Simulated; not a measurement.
# Simulated STM of Au(100)-p(2x2)-Co, hollow site, part 3 of 4

Aim: Tersoff-Hamann images and vacuum spectra of Au(100)-p(2x2)-Co, hollow site.

Plane-wave DFT, PBE, built-in PAW (the session's first sound run).

So far, work function, upper face (eV): step 2 (relaxation) 4.19.

### 3. Images and spectra (continued)

Level of this step: plane-wave DFT, PBE, built-in PAW; Tersoff-Hamann images.

The spin polarisation of the vacuum states at 4 A by energy, zero at the Fermi level:

```
energy (eV)  mean over the cell  over Co (atom 17)  over Au (atom 13)
      -1.90              0.0800            -0.0237              0.118
      -1.70               0.707              0.827              0.672
      -1.50               0.876              0.933              0.849
      -1.30               0.453              0.595              0.419
      -1.10               0.382              0.443              0.377
      -0.90              -0.157             0.0249             -0.175
      -0.70               0.578              0.458              0.603
      -0.50              -0.805             -0.875             -0.756
      -0.30               0.147           -0.00530              0.180
      -0.10              -0.353             -0.383             -0.325
      -0.03              -0.352             -0.535             -0.305
       0.03              -0.392             -0.546             -0.371
       0.10             -0.0529            -0.0161            -0.0558
       0.30              -0.557             -0.271             -0.582
       0.50             -0.0355              0.126            -0.0629
       0.70               0.324              0.340              0.314
       0.90              -0.132             -0.162             -0.138
       1.10             -0.0949            0.00478             -0.104
       1.30               0.531              0.559              0.527
       1.50              0.0557              0.112             0.0488
       1.70               0.144              0.187              0.135
       1.90              -0.251             -0.335             -0.232
```

States from -0.4 to 0 eV. Table of planar mean of the window's density by height over the top atom:

| height over the top atom (Å) | planar mean of the window's density (e/Å³) |
| --- | --- |
| 1.50 | 8.8e-4 |
| 1.75 | 5.3e-4 |
| 2.00 | 3.1e-4 |
| 2.25 | 1.8e-4 |
| 2.50 | 1.1e-4 |
| 2.75 | 6.2e-5 |
| 3.00 | 3.6e-5 |
| 3.25 | 2.1e-5 |
| 3.50 | 1.2e-5 |
| 3.75 | 6.8e-6 |
| 4.00 | 3.9e-6 |
| 4.25 | 2.2e-6 |
| 4.50 | 1.3e-6 |
| 4.75 | 7.2e-7 |
| 5.00 | 4.1e-7 |
| 5.25 | 2.3e-7 |
| 5.50 | 1.3e-7 |
| 5.75 | 7.5e-8 |
| 6.00 | 4.2e-8 |
| 6.25 | 2.4e-8 |
| 6.50 | 1.4e-8 |
| 6.75 | 7.7e-9 |
| 7.00 | 4.3e-9 |

Projected DOS per atom over height of the atomic layer and energy from the Fermi level. Layers: Au4 Au4 Au4 Au4 Co from below.

Values in states/eV, 22 rows by 5 columns, each cell a mean:
```
0.11 0.08 0.08 0.08 0.10
0.18 0.15 0.12 0.14 0.21
0.27 0.20 0.18 0.16 0.19
0.29 0.21 0.23 0.19 0.32
0.20 0.26 0.25 0.29 0.30
0.19 0.22 0.22 0.24 0.38
0.19 0.22 0.22 0.19 0.44
0.21 0.23 0.21 0.21 0.71
0.23 0.25 0.22 0.24 1.82
0.25 0.22 0.24 0.27 3.54
0.28 0.24 0.23 0.33 2.92
0.28 0.27 0.27 0.32 2.10
0.40 0.27 0.29 0.35 1.04
0.80 0.66 0.64 0.76 3.06
2.80 2.79 2.23 1.51 2.94
3.20 2.31 2.08 2.26 2.00
2.94 1.59 2.49 2.71 1.29
2.89 1.56 2.14 2.59 1.25
2.43 1.29 1.63 2.79 1.06
2.73 2.70 2.36 3.02 0.81
1.82 1.97 2.33 2.28 0.83
1.50 2.07 2.22 2.45 0.44
```
Columns: height of the atomic layer (Å) from 8.5 to 16.3 (not evenly spaced); rows upwards: energy from the Fermi level (eV) from -4.97 to 3.92.

Site moment by atom:

| atom | site moment (μB) |
| --- | --- |
| Au1 | 0.00 |
| Au2 | 0.00 |
| Au3 | 0.00 |
| Au4 | 0.00 |
| Au5 | 0.00 |
| Au6 | 0.00 |
| Au7 | 0.00 |
| Au8 | 0.00 |
| Au9 | 0.00 |
| Au10 | -0.01 |
| Au11 | -0.01 |
| Au12 | 0.00 |
| Au13 | 0.03 |
| Au14 | 0.03 |
| Au15 | 0.03 |
| Au16 | 0.03 |
| Co17 | 2.07 |

Spin density in the ca plane at fractional y = 0.250, with atoms of Au and Co within 0.2 Å of it.

Ten even steps from '0' (0.0 e/Å³) to '9' (4.3 e/Å³), each cell a mean:
```
00000000000000000000000000000000000000000000
00000000000000000000000000000000000000000000
00000000000000000000000000000000000000000000
00000000000000000000000000000000000000000000
00000000000000000000000000000000000000000000
00000000000000000000000000000000000000000000
00000000000000000000000000000000000000000000
00000000000000000000000000000000000000000000
00000000000000000000000000000000000000000000
00000000000000000000000111000000000000000000
00000000000000000000000493000000000000000000
00000000000000000000000493000000000000000000
00000000000000000000000111000000000000000000
00000000000000000000000000000000000000000000
00000000000000000000000000000000000000000000
```
Columns run along c (16.0 Å, from fractional 0.30 to 0.95 of the cell), rows up along a (5.8 Å). Atoms in or near the plane, at fractional coordinates: Au at (0.34, 0.25), Au at (0.34, 0.75), Au at (0.51, 0.25), Au at (0.51, 0.75), Co at (0.66, 0.25).

Band density in the ca plane at fractional y = 0.250, with atoms of Au and Co within 0.2 Å of it.

Ten steps, logarithmic in the rise over the least value, from '0' (0.00 Å⁻³) to '9' (0.32 Å⁻³), each cell a mean:
```
00000000000000000000000000000000000000000000
00000000000001110000000000000000000000000000
00110000000001210000000000000000000000000000
00110000000001210000000000000000000000000000
00110000000001210000000000000000000000000000
00000000000001110000000000000000000000000000
00000000000000000000000000000000000000000000
00000000000000000000000111000000000000000000
00000000000000000000001332100000000000000000
00000000000001110000013565200000000000000000
00111000000001210000002897200000000000000000
00111000000001210000002897200000000000000000
00000000000001110000013565200000000000000000
00000000000000000000001232100000000000000000
00000000000000000000000110000000000000000000
```
Columns run along c (16.0 Å, from fractional 0.30 to 0.95 of the cell), rows up along a (5.8 Å). Atoms in or near the plane, at fractional coordinates: Au at (0.34, 0.25), Au at (0.34, 0.75), Au at (0.51, 0.25), Au at (0.51, 0.75), Co at (0.66, 0.25).

Band density in the ca plane at fractional y = 0.250, with atoms of Au and Co within 0.2 Å of it.

Values in units of 1e-1 Å⁻³, 8 rows by 16 columns, each cell a mean:
```
0.1 0.1 0.0 0.0 0.0 0.1 0.0 0.0 0.0 0.0 0.0 0.0 0.0 0.0 0.0 0.0
0.2 0.2 0.0 0.0 0.1 0.2 0.0 0.0 0.0 0.0 0.0 0.0 0.0 0.0 0.0 0.0
0.1 0.1 0.0 0.0 0.1 0.2 0.0 0.0 0.0 0.0 0.0 0.0 0.0 0.0 0.0 0.0
0.1 0.0 0.0 0.0 0.0 0.0 0.0 0.0 0.0 0.0 0.0 0.0 0.0 0.0 0.0 0.0
0.1 0.1 0.0 0.0 0.0 0.1 0.0 0.1 0.3 0.2 0.0 0.0 0.0 0.0 0.0 0.0
0.1 0.2 0.0 0.0 0.1 0.2 0.0 0.1 4.6 2.2 0.1 0.0 0.0 0.0 0.0 0.0
0.1 0.1 0.0 0.0 0.1 0.2 0.0 0.1 2.5 1.4 0.1 0.0 0.0 0.0 0.0 0.0
0.1 0.0 0.0 0.0 0.0 0.1 0.0 0.1 0.1 0.1 0.0 0.0 0.0 0.0 0.0 0.0
```
Columns run along c (16.0 Å, from fractional 0.30 to 0.95 of the cell), rows up along a (5.8 Å). Atoms in or near the plane, at fractional coordinates: Au at (0.34, 0.25), Au at (0.34, 0.75), Au at (0.51, 0.25), Au at (0.51, 0.75), Co at (0.66, 0.25).

By hand: a state at energy E under a flat barrier decays with κ = 0.512 √(barrier in eV) Å⁻¹. For the window at +0.05 V the mean barrier is 4.18 − (+0.03) = 4.16 eV, so κ = 1.04 Å⁻¹ for states at the zone centre; the fit gives 1.10 Å⁻¹. It is larger, as for states with momentum along the surface, which decay faster.

Over the biases and setpoints the corrugation runs from 0.33 to 1.5 Å.

### 4. The same run with other settings

A run with a changed input: it repeats the earlier run that gave the images with kpoints.mp_grid.grid from [10, 10, 1] to [3, 3, 1]; its output block differs too.

input.yaml reads:

```yaml
crystal:
  lattice:
    - [5.7699913345, 0.0, 0.0]
    - [0.0, 5.7699913345, 0.0]
    - [0.0, 0.0, 24.8455074616]
  atoms:
    - { symbol: Au, position: [0.25, 0.25, 0.3421141634] }
    - { symbol: Au, position: [0.25, 0.75, 0.3421141634] }
    - { symbol: Au, position: [0.75, 0.25, 0.3421141634] }
    - { symbol: Au, position: [0.75, 0.75, 0.3421141634] }
    - { symbol: Au, position: [0.0, 0.0, 0.4242215626] }
    - { symbol: Au, position: [0.0, 0.5, 0.4242215626] }
    - { symbol: Au, position: [0.5, 0.0, 0.4242215626] }
    - { symbol: Au, position: [0.5, 0.5, 0.4242215626] }
    - { symbol: Au, position: [0.25, 0.25, 0.5101381399] }
    - { symbol: Au, position: [0.25, 0.75, 0.5103261482] }
    - { symbol: Au, position: [0.75, 0.25, 0.5103261482] }
    - { symbol: Au, position: [0.75, 0.75, 0.5114300941] }
    - { symbol: Au, position: [-0.0066487556, -0.0066487556, 0.5981324817] }
    - { symbol: Au, position: [-0.0066487556, 0.5066487556, 0.5981324817] }
    - { symbol: Au, position: [0.5066487556, -0.0066487556, 0.5981324817] }
    - { symbol: Au, position: [0.5066487556, 0.5066487556, 0.5981324817] }
    - { symbol: Co, position: [0.25, 0.25, 0.6552060996], spin: 2.0 }
magnetization:
  spin_polarized: true
kpoints:
  mp_grid: { grid: [3, 3, 1] }
hamiltonian:
  xc: pbe
scf:
  occupations: { method: fermi_dirac, width: 0.05 }
  convergence: { dr2_threshold: 1.0e-09 }
  n_extra_bands: 33
efield:
  axis: 3
  dipole_correction: true
  ramp_position: 0.97
  ramp_width: 0.06
output:
  band_densities: [{ e_range: [-0.4, 0] }, { e_range: [0, 0.4] }]
  write_potential: true
  write_density: true
  volumetric_format: npy
```

Run with:

```sh
$ dft run input.yaml --threads 4 --pin off --max-ram 12288MiB --backend cpu --events-out ev --progress --plain --runs-dir out
```

Numbers of over 12 decimals in the logs are rounded to 6 here.

Log:

```text
[...]
Crystal: 17 atoms, lattice volume = 827.177 Å³
Basis set: ecut = 420 eV, 16279 PW (Γ)
Bands: 194, of which v1, the nominal top of the filled ones, is band 161 counted from 1 (160 counted from 0)
Symmetry: 8 space group operations
k-points: 3 of 9
[...]
Starting moments: Σ|m| = 2 μB on 1 of 17 sites
[...]
SCF iter   1: F=—  HF=-215512.428321 eV  |F-HF|=—  |Δ(HF+E_count)|=         —  Δρ=2.43e-2 (↑2.30e-2 ↓2.43e-2)  dr2=2.75e1  dr2_m=3.31e-2  M=1.972 μB ∫|m|=2.149 μB  β_m=1.00  ethr=3.10e-3  p=-0.000 e·Å  D=-1.97e-6 V/Å  ΔV_dip=0.00 eV  dr2_dipole=9.61e-1  V_vac-E_F(+/−)=4.31/4.31 eV  ⟨swp⟩=7.7  Hψ=4938  notcnv=0  defer=14
[...]
SCF iter  18: F=-215509.772684 eV  HF=-215509.772684 eV  |F-HF|=3.49e-10  |Δ(HF+E_count)|=  6.69e-10  Δρ=2.18e-7 (↑4.56e-8 ↓2.18e-7)  dr2=4.95e-10  dr2_m=1.19e-10  M=2.608 μB ∫|m|=2.835 μB  ethr=1.00e-12  p=0.158 e·Å  D=3.46e-2 V/Å  ΔV_dip=-0.86 eV  dr2_dipole=8.13e-11  V_vac-E_F(+/−)=4.27/5.13 eV  ⟨swp⟩=15.0  Hψ=5207  notcnv=0
SCF 1 converged in 18 iterations: F = -215509.772684 eV  dr2 = 4.95e-10
[...]
Symmetry: 4 space group operations
k-points: 4 of 9
[...]
SCF iter  10: F=-215509.797410 eV  HF=-215509.797410 eV  |F-HF|=3.78e-10  |Δ(HF+E_count)|=  3.49e-10  Δρ=3.50e-8 (↑9.01e-9 ↓3.50e-8)  dr2=2.15e-11  dr2_m=1.44e-12  M=2.562 μB ∫|m|=2.762 μB  ethr=1.00e-12  p=0.151 e·Å  D=3.31e-2 V/Å  ΔV_dip=-0.82 eV  dr2_dipole=4.39e-12  V_vac-E_F(+/−)=4.32/5.14 eV  ⟨swp⟩=1.0  Hψ=3136  notcnv=0
SCF 2 converged in 10 iterations: F = -215509.797410 eV  dr2 = 2.15e-11
[...]
SCF iter   2: F=-215509.797410 eV  HF=-215509.797410 eV  |F-HF|=2.04e-10  |Δ(HF+E_count)|=  4.95e-10  Δρ=2.02e-8 (↑2.02e-8 ↓1.49e-8)  dr2=1.60e-11  dr2_m=7.02e-14  M=2.562 μB ∫|m|=2.762 μB  ethr=1.00e-12  p=0.151 e·Å  D=3.31e-2 V/Å  ΔV_dip=-0.82 eV  dr2_dipole=3.80e-12  V_vac-E_F(+/−)=4.32/5.14 eV  ⟨swp⟩=7.0  Hψ=3739  notcnv=0
SCF 3 converged in 2 iterations: F = -215509.797410 eV  dr2 = 1.60e-11
Symmetry: 2 space group operations
k-points: 4 of 9 (time reversal used)
[...]
SCF iter   4: F=—  HF=-215509.797425 eV  |F-HF|=—  |Δ(HF+E_count)|=   1.04e-4  Δρ=1.74e-4 (↑2.34e-5 ↓1.74e-4)  dr2=4.86e-4  dr2_m=4.54e-5  M=2.567 μB ∫|m|=2.767 μB  ethr=3.12e-7  p=0.151 e·Å  D=3.31e-2 V/Å  ΔV_dip=-0.82 eV  dr2_dipole=5.82e-5  V_vac-E_F(+/−)=4.32/5.14 eV  ⟨swp⟩=1.0  Hψ=3139  notcnv=0
an SCF from an earlier converged SCF that another search, or another magnetic order, replaced, along what its orbitals showed of its open shells (or to have them read), with 6 of the crystal's symmetry operations given up (4 k-points in place of 3), reached no lower state that the run goes on to. This is no proof of a minimum
[...]
SCF iter   4: F=—  HF=-215509.801106 eV  |F-HF|=—  |Δ(HF+E_count)|=   4.96e-1  Δρ=3.09e-3 (↑7.38e-4 ↓3.09e-3)  dr2=1.24e-1  dr2_m=1.12e-2  M=2.488 μB ∫|m|=2.677 μB  ethr=3.12e-7  p=0.161 e·Å  D=3.52e-2 V/Å  ΔV_dip=-0.88 eV  dr2_dipole=1.32e-2  V_vac-E_F(+/−)=4.33/5.20 eV  ⟨swp⟩=1.0  Hψ=5893  notcnv=0
an SCF along what the orbitals of the run's state read of its open shells (or to have them read: on a GPU, or by another smearing), with 6 of the crystal's symmetry operations given up (4 k-points in place of 3), reached no lower state that the run goes on to. This is no proof of a minimum
[...]
SCF converged after 2 iterations
Magnetization: 2.5622 μB (161.7811 up, 159.2189 down)
Absolute magnetization: 2.7681 μB (∫|ρ↑−ρ↓|, with the PAW one-centre terms)
[...]
Per-site moments (μB) at R_I (Å): [(0.015265, 1.190061), (0.011531, 1.190061), (0.00829837, 1.190061), (0.016371, 1.190061), (0.011997, 1.190061), (0.011997, 1.190061), (0.011997, 1.190061), (0.011997, 1.190061), (0.010971, 1.190062), (0.000913547, 1.190062), (-0.000584079, 1.190062), (0.00466332, 1.190114), (0.031425, 1.043282), (0.031425, 1.043282), (0.031425, 1.043282), (0.031425, 1.043282), (2.074549, 1.043282)]
Free energy (F): -215509.797410 eV
[...]
Internal energy: -215509.722431 eV  (E = F + TS)
E sigma→0 (E₀):  -215509.759921 eV
Entropy (-TS):   -0.074979 eV (-4.411 meV/atom)
Fermi energy:    3.917453 eV
Dipole field:    D = 0.033098 V/Å  (p = 0.151300 e·Å, saw-weighted, corrected)
Work function:   Φ+ = 4.3162 eV   Φ− = 5.1385 eV
[...]
--- Band table (eV; the first three rows and the last of 8) ---
  k-point 0 ↑: bands = [... 157 lower, 3.6728, 3.6856, 3.6886, 3.7591, 3.8387, 4.0327, 4.0333, 4.2126, ... 29 higher]
  k-point 1 ↑: bands = [... 157 lower, 2.6040, 2.9733, 3.7177, 4.2268, 4.2942, 4.9313, 5.0332, 5.1060, ... 29 higher]
  k-point 2 ↑: bands = [... 157 lower, 2.5988, 2.9749, 3.7132, 4.2224, 4.2955, 4.9455, 5.0304, 5.1051, ... 29 higher]
  k-point 3 ↓: bands = [... 157 lower, 3.4030, 3.5924, 3.7091, 3.9518, 4.1016, 4.3621, 4.6244, 4.7037, ... 29 higher]
--- Band densities, each state counted as filled ---
  window                                       electrons  max residual (eV)  cut levels
  e_range: [-0.4, 0]                 2.333333 + 2.111111             2.5e-6           0
  e_range: [0, 0.4]                  1.222222 + 2.444444             2.9e-6           0
```

The job ended after 17 min (4 threads of Arm Neoverse V1, shared host; peak memory 4.3 GiB).

```
                                                   quantity  this run  earlier run  difference
                             work function, upper face (eV)     4.316        4.181        0.14
                             work function, lower face (eV)     5.139        5.077       0.062
                              dipole along the normal (e·Å)    0.1513       0.1648      -0.013
                                          total moment (μB)     2.562        2.238        0.32
                             decay constant at -0.4 V (Å⁻¹)     1.147        1.121       0.026
               corrugation at -0.4 V, setpoint from 3 Å (Å)     1.385        1.386     -0.0010
corrugation at -0.4 V, setpoint from 3 Å, polarised tip (Å)     1.319        1.265       0.054
                             decay constant at +0.4 V (Å⁻¹)     1.106        1.093       0.013
               corrugation at +0.4 V, setpoint from 3 Å (Å)     1.221        1.145       0.076
```

What moves beyond 0.01 in its unit (for the dipole 0.5 % and 5e-5 e·Å, for corrugations under 0.1 Å a tenth of their size): dipole along the normal (-0.0135 e·Å), total moment (+0.324 μB), work function, upper face (+0.135 eV), corrugation at +0.4 V, setpoint from 3 Å (+0.0764 Å) and work function, lower face (+0.062 eV), among others.

The change shows in the results, which are not taken further.

[end of part 3 of 4]

[Logs are printed without paths, hosts, clocks, repeated set-up lines and the standing remarks that a program may print on its own settings, such as how far it seeks lower states.]

[Hosts, paths, dates, database ids (printed as entryN), source tags and the programs' standing remarks are cut or masked in the printed files.]
